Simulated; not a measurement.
# GaN (honeycomb monolayer): band edges against the vacuum level

Wanted: ionisation potential and electron affinity of GaN (honeycomb monolayer) from density functionals and G0W0.

Main program and level: unnamed code; density functionals and G0W0, plane waves, PAW, Coulomb interaction cut off across the vacuum.

This is a report of a sequence of runs, with most program output left out.

### Step 1. The structure

The cell holds 2 atoms: 1 Ga and 1 N. Cell: a = 3.179 Å, b = 3.179 Å, c = 23.200 Å, α = 90.0°, β = 90.0°, γ = 120.0°. Vacuum lies along c.

The structure was relaxed with PBEsol-D3(BJ). The runs that relaxed it are not among those shown. The Coulomb interaction is cut off across the vacuum.

### Step 2. PBEsol, 9×9×1 mesh

The cheap functional maps the bands first; the places of the edges decide which points the dearer methods must see.

This step: DFT, PBEsol, plane waves, PAW; PAW set soft_1.

input.yaml reads:

```yaml
crystal:
  lattice:
    - [3.1787519589, 0.0, 0.0]
    - [-1.5893759795, 2.7528799488, 0.0]
    - [0.0, 0.0, 23.2]
  atoms:
    - { symbol: Ga, position: [0.3333333333, 0.6666666667, 0.5] }
    - { symbol: "N", position: [0.6666666667, 0.3333333333, 0.5] }
  periodic: [true, true, false]
kpoints:
  mp_grid: { grid: [9, 9, 1] }
  band_path:
    path:
      - [0, 0, 0]
      - [0.5, 0, 0]
      - [0.3333333333333, 0.3333333333333, 0]
      - [0, 0, 0]
    npoints: 10
hamiltonian:
  xc: pbesol
  pseudopotentials: { kind: paw, paw: { folder: soft_1 }, xc_functional: pbe }
scf:
  occupations: { method: fermi_dirac, width: 0.02 }
  n_extra_bands: 4
output:
  eigenvalues: true
  write_density: true
  write_potential: true
  elf: true
  volumetric_format: npy
```

Started as:

```sh
> dft run input.yaml --threads 8 --pin off --max-ram 17510MiB --backend cpu --events-out ev --progress --plain --runs-dir out
```

It took 1.5 s on 8 threads of Arm Neoverse V1, shared host; peak memory 0.5 GiB.

This step gave:

* filled bands: 9
* gap: 2.353 eV
* valence top at: K
* conduction bottom at: Γ
* least direct gap: 2.589 eV
* cell height: 23.2 Å
* thickness between outer atoms: 0 Å
* ionisation potential (top face): 5.390 eV
* electron affinity (top face): 3.037 eV

The gap is indirect, with the least direct gap 0.24 eV higher.

Table of planar mean of the electrostatic potential energy by height above the sheet's middle:

height above the sheet's middle (Å), planar mean of the electrostatic potential energy (eV) and a bar from the least value:
```
     -4.0       0.00 ##############################
     -3.5       0.00 ##############################
     -3.0      -0.01 ##############################
     -2.5      -0.03 ##############################
     -2.0      -0.15 ##############################
     -1.5      -0.65 ############################
     -1.0      -2.89 #####################
     -0.5      -7.98 ####
      0.0      -9.38 
      0.5      -7.98 ####
      1.0      -2.89 #####################
      1.5      -0.65 ############################
      2.0      -0.15 ##############################
      2.5      -0.03 ##############################
      3.0      -0.01 ##############################
      3.5       0.00 ##############################
      4.0       0.00 ##############################
```

### Step 3. HSE06, 6×6×1 mesh

The screened hybrid is the usual rung above semilocal functionals: a quarter of exact exchange, cut off beyond a few ångström.

This step: DFT, HSE06, plane waves, PAW; PAW set soft_1.

input.yaml reads:

```yaml
crystal:
  lattice:
    - [3.1787519589, 0.0, 0.0]
    - [-1.5893759795, 2.7528799488, 0.0]
    - [0.0, 0.0, 23.2]
  atoms:
    - { symbol: Ga, position: [0.3333333333, 0.6666666667, 0.5] }
    - { symbol: "N", position: [0.6666666667, 0.3333333333, 0.5] }
  periodic: [true, true, false]
kpoints:
  mp_grid: { grid: [6, 6, 1] }
  band_path:
    path: [[0.0, 0.0, 0.0], [0.5, 0.0, 0.0], [0.3333333333, 0.3333333333, 0.0]]
    npoints: 1
hamiltonian:
  xc: hse06
  pseudopotentials: { kind: paw, paw: { folder: soft_1 } }
scf:
  occupations: { method: fixed }
  n_extra_bands: 4
output:
  eigenvalues: true
```

Elapsed: 15 s, on 8 threads; peak memory 2.1 GiB.

This step gave:

- gap: 3.577 eV
- valence top at: K
- conduction bottom at: Γ
- least direct gap: 3.763 eV
- cell height: 23.2 Å
- thickness between outer atoms: 0 Å
- ionisation potential (top face): 5.991 eV
- electron affinity (top face): 2.414 eV
- exact-exchange fraction: 0.25

The gap stands +1.22 eV against PBEsol.

### Step 4. G0W0@PBEsol, 130 bands, 6×6×1 mesh

G0W0 replaces the xc potential by the self-energy, built once from these orbitals. Only a window of levels is corrected, while the sums run over the empty bands that the input names. This step takes PAW set soft_1 files.

This step: G0W0 on PBEsol, plane waves, PAW; PAW set soft_1.

input.yaml reads:

```yaml
crystal:
  lattice:
    - [3.1787519589, 0.0, 0.0]
    - [-1.5893759795, 2.7528799488, 0.0]
    - [0.0, 0.0, 23.2]
  atoms:
    - { symbol: Ga, position: [0.3333333333, 0.6666666667, 0.5] }
    - { symbol: "N", position: [0.6666666667, 0.3333333333, 0.5] }
  periodic: [true, true, false]
kpoints:
  mp_grid: { grid: [6, 6, 1] }
hamiltonian:
  xc: pbesol
  pseudopotentials: { kind: paw, paw: { folder: soft_1 }, xc_functional: pbe }
scf:
  occupations: { method: fixed }
gw:
  n_empty_bands: 121
  ecut_chi: 41
  qp_bands: [v2, c2]
  qp_kpoints: band_edges
  screening: { model: contour_deformation }
```

Run time: 8 s. Hardware: 8 threads; peak memory 1.2 GiB.

This step gave:

| Quantity | Value |
| --- | --- |
| bands summed | 130 |
| plane waves in the screening matrix | 127 |
| G0W0 gap on the mesh | 4.274 eV |
| k of the valence top | 0.3333, 0.3333, 0 |
| k of the conduction bottom | 0, 0, 0 |
| starting gap on the mesh | 2.351 eV |
| least direct G0W0 gap on the computed points | 4.467 eV |

The gap on the mesh goes from 2.35 eV to 4.27 eV, a correction of +1.92 eV. Between the two edge states, bare exchange in place of the xc potential would open the gap by 7.95 eV, and correlation takes back 6.02 eV.

### Step 5. G0W0@PBEsol, 308 bands, 6×6×1 mesh

Bands and screening cutoff are moved together, since each hides the error of the other.

Changes to input.yaml since step 4:

```diff
@@ -16,5 +16,6 @@
   occupations: { method: fixed }
+  convergence: { dr2_threshold: 1.0e-10 }
 gw:
-  n_empty_bands: 121
-  ecut_chi: 41
+  n_empty_bands: 299
+  ecut_chi: 75.0
   qp_bands: [v2, c2]
```

The job ended after 35 s (8 threads; peak memory 2.9 GiB).

Numbers from this step:

```yaml
bands_summed: 308
plane_waves_in_the_screening_matrix: 297
g0w0_gap_on_the_mesh: 4.410 eV
k_of_the_valence_top: 0.3333, 0.3333, 0
k_of_the_conduction_bottom: 0, 0, 0
starting_gap_on_the_mesh: 2.351 eV
least_direct_g0w0_gap_on_the_computed_points: 4.646 eV
```

Against the run with 6×6×1 mesh, 121 empty bands, screening to 41 eV, PAW set soft_1 files, the gap moves by +0.14 eV.

### Step 6. Edges on one scale

Energies in eV below the vacuum level of the top face. Times are wall times on 8 threads of Arm Neoverse V1, shared host, good to a factor of about two.

```
                 level   mesh  ionisation potential  electron affinity  difference   time
                PBEsol  9×9×1                  5.39               3.04        2.35  1.5 s
                 HSE06  6×6×1                  5.99               2.41        3.58   15 s
G0W0@PBEsol, 130 bands  6×6×1                  6.17               1.90        4.27    8 s
G0W0@PBEsol, 308 bands  6×6×1                  6.35               1.94        4.41   35 s
```

### Step 7. Outcome

- PBEsol: IP 5.39 eV, EA 3.04 eV
- HSE06: IP 5.99 eV, EA 2.41 eV
- G0W0@PBEsol, 308 bands (short of the band limit): IP 6.35 eV, EA 1.94 eV
- estimated G0W0 limit: IP 6.49 eV, EA 1.98 eV
- known limits: not at the basis limit; coarse mesh for a sheet; no spin-orbit coupling

From 130 to 308 bands the ionisation potential grows by +0.18 eV while the gap changes by +0.14 eV. A line in one over the bands estimates limits of 6.49 eV and 1.98 eV. Against PBEsol, G0W0 at that limit moves the valence edge by −1.10 eV and the conduction edge by +1.06 eV. Absolute G0W0 levels, the valence edge above all, usually converge more slowly with bands than the gap, and all values hold for this one mesh. The mesh in the plane is coarse for a sheet; gap and any exciton binding can still move on denser ones. The many-body steps are scalar-relativistic: spin-orbit coupling is not in them.

[Paths, hosts, dates, memory and timing lines, banners, echoed tables and standing remarks are left out of the program output.]

[Logs are printed without paths, hosts, clocks, repeated set-up lines and the standing remarks that a program may print on its own settings, such as how far it seeks lower states.]

[Runs of the session that timed out or met a known fault of the program may be left out.]

[Cells called generated may have been cut or substituted from an entry of the Crystallography Open Database or the Materials Project.]

[Hosts, paths, dates, database ids (printed as entryN), source tags and the programs' standing remarks are cut or masked in the printed files.]
